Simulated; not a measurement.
```json
{"subject": "TbZr2Si2: relaxing a made-up structure", "lattice_ang": [[-2.0928, 2.0928, 6.0348], [2.0928, -2.0928, 6.0348], [2.0928, 2.0928, -6.0348]], "atoms": [["Tb", 0.0, 0.0, 0.0], ["Zr", 0.25, 0.75, 0.5], ["Zr", 0.75, 0.25, 0.5], ["Si", 0.4021, 0.4021, 1.0], ["Si", 0.5979, 0.5979, 1.0]], "method": "DFT, PBE, plane-wave PAW, default files, scalar-relativistic, ferromagnetic start, cell and ions relaxed at zero pressure", "program": "unnamed code", "settings_of_one_run": "cutoff 420 eV, 9×9×9 k-mesh, Fermi-Dirac occupations, smearing width 0.05 eV, collinear spin, starting moments 6 0 0 0 0 μB", "cost": "2 runs, 9.6 min in all on 4 threads of Intel Xeon Platinum 8259CL at 2.50GHz (Skylake/Cascade Lake), shared host (the runs of this entry)", "notes": "In doubt: a part-filled 4f shell, where there is one, can sit in one of many states, so energies may not be the lowest and differences between runs may mislead; derivatives with an open 4f shell can jump between states, which bears on forces and vibrations. The run is spin-polarised, with a total moment of 5.81 μB a cell (absolute 6.13). The f shell may be open and has no Hubbard U, so its place in energy and the volume are uncertain. Spin-orbit coupling is left out, which can matter for elements this heavy.", "results": {"space_group_relaxed": "I4/mmm", "conventional_cell": "a = 4.186, b = 4.186, c = 12.070 Å; α = 90.0°, β = 90.0°, γ = 90.0°", "volume_per_atom": "21.15 Å³ (guess 21.91)", "total_moment": "5.81 μB in the cell of 5 atoms"}}
```

[Logs are printed without paths, hosts, clocks, repeated set-up lines and the standing remarks that a program may print on its own settings, such as how far it seeks lower states.]

[Hosts, paths, dates, database ids (printed as entryN), source tags and the programs' standing remarks are cut or masked in the printed files.]
